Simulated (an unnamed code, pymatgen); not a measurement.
# From a powder pattern to the unit cell

The list is the powder pattern of one crystalline phase, taken with X-rays of λ = 0.8909 Å. It contains Sn and Ni. Its calculated density is 7.74 g/cm³.

The pattern is calculated, not measured: kinematic powder X-ray diffraction, neutral independent atoms without anomalous dispersion, Lorentz-polarisation factor of an unpolarised beam without monochromator (pymatgen; isotropic B of 0.23 Å² (Sn) and 0.3 Å² (Ni)). The library's third form-factor coefficient of Sn was corrected from 2.118 to 2.78. Listed are lines of intensity 1 or more between 1° and 20°.

| 2θ (°) | d (Å) | I |
| --- | --- | --- |
| 3.527 | 14.4757 | 11.0 |
| 7.057 | 7.2378 | 1.5 |
| 17.702 | 2.8951 | 65.3 |
| 17.716 | 2.8927 | 100.0 |
| 18.069 | 2.8367 | 7.8 |
| 19.091 | 2.6861 | 63.0 |

Q: What are the crystal system, the lattice parameters and the possible space groups?

A cell with hexagonal axes accounts for every line: 1/d² = 4(h² + hk + k²)/(3a²) + l²/c². Least squares over the listed lines gives 4/(3a²) = 0.119499 and 1/c² = 0.004772 Å⁻².

```
2θ (°)  1/d² obs  hkl  1/d² calc
 3.527   0.00477  001    0.00477
 7.057   0.01909  002    0.01909
17.702   0.11931  005    0.11931
17.716   0.11950  100    0.11950
18.069   0.12427  101    0.12427
19.091   0.13859  102    0.13859
```

Cell: a = 3.3403 Å, c = 14.4753 Å; volume 139.9 Å³.

In the true structure no condition holds for general hkl: the lattice is primitive. The space group sets no further condition on zones or rows. Absences alone leave P3, P-3, P312, P321, P3m1, P31m, P-31m, P-3m1, P6, P-6, P6/m, P622, P6mm, P-6m2, P-62m and P6/mmm; intensities must choose among them.

The cell's mass is ρV/1.6605 = 652 u, which 1 × NiSn5 (652.24 u each) matches.

The pattern was computed from this structure, NiSn₅, P-6m2 (no. 187):

| site | atom | x | y | z |
| --- | --- | --- | --- | --- |
| 2i | Sn | 2/3 | 1/3 | 0.1212 |
| 2g | Sn | 0 | 0 | 0.3104 |
| 1f | Sn | 2/3 | 1/3 | 1/2 |
| 1a | Ni | 0 | 0 | 0 |

A made-up structure: cell and coordinates come from a PBEsol relaxation of a made-up starting structure.

What the underlying runs cost (NiSn5), all on 4 threads of Arm Neoverse V1, shared host:

| program | run | level | atoms | k-mesh | cutoff | wall time |
| --- | --- | --- | --- | --- | --- | --- |
| pymatgen | X-ray powder pattern | – | – | – | – | 1.6 s |
| unnamed code | cell relaxation | PBEsol, spin-polarised | 6 | 9×9×2 | 420 eV | 1.9 min |

[Logs are printed without paths, hosts, clocks, repeated set-up lines and the standing remarks that a program may print on its own settings, such as how far it seeks lower states.]

[A formula made up here can match a known compound.]
